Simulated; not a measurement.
# What other settings do to the phonons of InGa2 (built on the sites of a database entry of YGa2)

Wanted: the effect of changed and faulty phonon settings on InGa2 (built on the sites of a database entry of YGa2).

Method: DFT PBEsol, scalar-relativistic, plane waves, PAW.

Most raw output is cut from this account.

The structure was built from a prototype and need not be the compound's stable phase.

### 1. Starting point

The structure is hexagonal, space group P6/mmm (No. 191). The conventional cell has a = 4.723 Å, b = 4.723 Å, c = 3.216 Å, α = 90.00°, β = 90.00°, γ = 120.00°. Nearest to In lie 12 Ga at 3.17 Å and 2 In at 3.22 Å. Nearest to Ga lie 3 Ga at 2.73 Å and 6 In at 3.17 Å. Farther neighbours are not listed.

### 2. Linear response at the zone centre

The cell comes from relaxations at this level that are not shown. The zone centre comes first: it holds the modes that light can see, as far as symmetry allows. No field response is asked, since the mesh shows no gap.

The input, input.yaml:

```yaml
crystal:
  lattice:
    - [4.7225845166, 0.0, 0.0]
    - [-2.3612922583, 4.0898781629, 0.0]
    - [0.0, 0.0, 3.2159696864]
  atoms:
    - { symbol: In, position: [0.0, 0.0, 0.0] }
    - { symbol: Ga, position: [0.3333333333, 0.6666666667, 0.5] }
    - { symbol: Ga, position: [0.6666666667, 0.3333333333, 0.5] }
kpoints:
  mp_grid: { grid: [12, 12, 12] }
hamiltonian:
  xc: pbesol
scf:
  occupations: { method: methfessel_paxton, width: 0.2 }
output:
  eigenvalues: true
phonons:
  method: dfpt
```

The run is started by

```console
dft run input.yaml --threads 8 --pin off --max-ram 14336MiB --backend cpu --events-out ev --progress --plain --runs-dir out
```

The job ended after 35 s (8 threads of AMD EPYC 7R13 (Zen 3), shared host; peak memory 1.8 GiB).

Numbers from this step:

- volume per atom: 20.71 Å³
- gap on the k-mesh: 0 eV
- sum-rule residual before enforcement: 6.30e-5 eV/Å²
- point group: 6/mmm
- highest optical mode at the zone centre (no LO-TO term): 148 cm⁻¹
- lowest optical zone-centre mode: 18.77 cm⁻¹

Patterns of degenerate modes are one choice out of their space. The modes at Γ (shares of kinetic energy by element, %):

```
mode  frequency (cm⁻¹)  symmetry  In %  Ga %
   1               0.0  acoustic    45    55
   2               0.0  acoustic    45    55
   3               0.0  acoustic    45    55
   4              18.8       B1g     0   100
   5              66.6       A2u    55    45
   6             102.5       E1u    55    45
   7             102.5       E1u    55    45
   8             148.0       E2g     0   100
   9             148.0       E2g     0   100
```

Displacements in mode 4 (18.8 cm⁻¹), the largest set to 1:
```
In1  0.00  0.00  0.00
Ga2  0.00  0.00 -1.00
Ga3  0.00  0.00  1.00
```

Displacements in mode 5 (66.6 cm⁻¹), the largest set to 1:
```
In1  0.00  0.00  1.00
Ga2  0.00  0.00 -0.82
Ga3  0.00  0.00 -0.82
```

Before it was imposed, the acoustic sum rule was missed by 6.3e-5 eV/Å². Small misses are needed for a sound result but don't prove that mesh and cutoff are converged. The lowest optical mode is real, 18.8 cm⁻¹.

### 3. The dispersion

Stability and thermal properties need the whole zone. Linear response on a 3×3×4 q mesh gives force constants as far as a supercell of that size would.

input.yaml, as its differences from that of step 2:

```diff
@@ -19 +19,9 @@
   method: dfpt
+  qmesh: [3, 3, 4]
+  temperatures: { t_max: 1000, t_step: 50 }
+  qpath:
+    path:
+      - [[0.0, 0.0, 0.0], [0.5, 0.0, 0.0], [0.33333333, 0.33333333, 0.0], [0.0, 0.0, 0.0], [0.0, 0.0, 0.5], [0.5, 0.0, 0.5], [0.33333333, 0.33333333, 0.5], [0.0, 0.0, 0.5]]
+      - [[0.5, 0.0, 0.5], [0.5, 0.0, 0.0]]
+      - [[0.33333333, 0.33333333, 0.5], [0.33333333, 0.33333333, 0.0]]
+    npoints: 10
```

Wall time 8.6 min (8 threads); peak memory 3.7 GiB; 63 min of CPU time.

Numbers from this step:

```
lowest frequency on the path                            : -42.47 cm⁻¹
highest frequency on the path or at a solved wavevector : 171.7 cm⁻¹
lowest mode on the q mesh (acoustic modes at Γ apart)   : -38.91 cm⁻¹
```

Frequencies (cm⁻¹) solved at each irreducible wavevector; negative means imaginary. Frequencies by wavevector, by row:

```
q in reciprocal lattice units  star  mode 1  mode 2  mode 3  mode 4  mode 5  mode 6  mode 7  mode 8  mode 9
                        0 0 0     1       0       0       0    18.8    66.6   102.5   102.5     148     148
                     0 0 0.25     2     3.9    28.3    28.3    58.1    87.6    87.6    94.8   142.7   142.7
                     0 0 -0.5     1    14.1    55.9    55.9    60.1    60.1    77.2     120   142.5   142.5
                   0 0.3333 0     6    11.2    26.9    31.6    58.5    64.3    70.8    78.1   135.9   163.4
                0 0.3333 0.25    12    -4.4    28.2    35.2    64.6    68.7    84.8    97.5   138.8   154.3
                0 0.3333 -0.5     6     -32    31.9    52.4    60.7    61.9    98.5   112.2   145.7   146.9
              0.3333 0.3333 0     2    25.8    43.1    43.1    47.1    47.1    48.9   125.4   125.4   159.5
           0.3333 0.3333 0.25     4   -10.5   -10.5    41.2    66.1    66.1    82.3   118.5   118.5   158.5
           0.3333 0.3333 -0.5     2   -38.9   -38.9    45.8    86.6    86.6    99.9   107.1   107.1   171.7
```

Symmetry leaves 9 wavevectors to solve. The lowest mode among them, the acoustic zeros apart, lies at q = (0.333, 0.333, -0.5) and is imaginary, 38.9i cm⁻¹, so the energy falls along it. Between them the interpolated path dips to 42i cm⁻¹.

### 4. Test: Fermi-Dirac smearing 1 eV

The change under test: Fermi-Dirac smearing 1 eV. Smearing changes how the states near the Fermi level or the gap screen a displacement. Against the base run the input also has a 2×2×2 q mesh and a cap on SCF iterations.

input.yaml, as its differences from that of step 3:

```diff
@@ -14,3 +14,4 @@
 scf:
-  occupations: { method: methfessel_paxton, width: 0.2 }
+  occupations: { method: fermi_dirac, width: 1.0 }
+  max_iter: 90
 output:
@@ -19,3 +20,3 @@
   method: dfpt
-  qmesh: [3, 3, 4]
+  qmesh: [2, 2, 2]
   temperatures: { t_max: 1000, t_step: 50 }
```

The job ended after 2.9 min (8 threads; peak memory 2 GiB).

The run finished. A setting was moved off its sound value on purpose, so it serves as a test and not as the result.

The fault put into the input: a smearing of electronvolts.

### 5. Test: response accuracy high

The change under test: response accuracy high. The key sets when the response loops end. Against the base run the input also has a 2×2×2 q mesh.

input.yaml, as its differences from that of step 4:

```diff
@@ -14,4 +14,3 @@
 scf:
-  occupations: { method: fermi_dirac, width: 1.0 }
-  max_iter: 90
+  occupations: { method: methfessel_paxton, width: 0.2 }
 output:
@@ -28 +27,2 @@
     npoints: 10
+  response_accuracy: high
```

The job ended after 2.8 min (8 threads; peak memory 1.6 GiB; 20 min of CPU time).

This step gave:

* sum-rule residual before enforcement: 1.63e-5 eV/Å²
* lowest frequency on the path: -44.84 cm⁻¹
* highest frequency on the path or at a solved wavevector: 167.9 cm⁻¹
* lowest mode on the q mesh (acoustic modes at Γ apart): -44.84 cm⁻¹

Frequencies (cm⁻¹) solved at each irreducible wavevector; negative means imaginary. Frequencies by wavevector, by row:

```
q in reciprocal lattice units  star  mode 1  mode 2  mode 3  mode 4  mode 5  mode 6  mode 7  mode 8  mode 9
                        0 0 0     1       0       0       0    18.8    66.6   102.5   102.5     148     148
                     0 0 -0.5     1    14.1    55.9    55.9    60.1    60.1    77.2     120   142.5   142.5
                     0 -0.5 0     3      23    39.6    48.9    53.4    53.6    54.2   100.9   129.3   166.7
                  0 -0.5 -0.5     3   -44.8    34.2    52.3      60    87.7    91.8   102.3   150.7   152.8
```

Patterns of degenerate modes are one choice out of their space. The modes at Γ (shares of kinetic energy by element, %):

(Unchanged from step 2.)

With response accuracy high the modes at Γ move by less than 0.1 cm⁻¹.

### 6. What came out

```
highest optical mode at the zone centre (no LO-TO term), base                   : 148 cm⁻¹
lowest optical zone-centre mode, base                                           : 18.8 cm⁻¹
highest optical mode at the zone centre (no LO-TO term), response accuracy high : 148 cm⁻¹
lowest optical zone-centre mode, response accuracy high                         : 18.8 cm⁻¹
```

What this shows: Of the tests that ran, the largest move (9.5 cm⁻¹) comes with Fermi-Dirac smearing 1 eV. With Fermi-Dirac smearing 1 eV the modes at Γ move by up to 9.5 cm⁻¹, and the result is not to be trusted. With response accuracy high the modes at Γ move by less than 0.1 cm⁻¹. The base run itself has imaginary modes: it ran to its end, but the structure is not a minimum. With no gap, or one that is small against the smearing, the frequencies hang on the k mesh and the smearing, most of all near Kohn anomalies. The phonon runs are without spin polarisation, although the cell has an odd electron count. A phonon run warned that its eigensolver left some bands unconverged in a pass. The starting cell was built on a prototype and not taken from a measurement, so the phase need not exist. These are harmonic frequencies at zero temperature: anharmonic shifts, linewidths and thermal expansion are left out.

[Logs are printed without paths, hosts, clocks, repeated set-up lines and the standing remarks that a program may print on its own settings, such as how far it seeks lower states.]

[Hosts, paths, dates, database ids (printed as entryN), source tags and the programs' standing remarks are cut or masked in the printed files.]
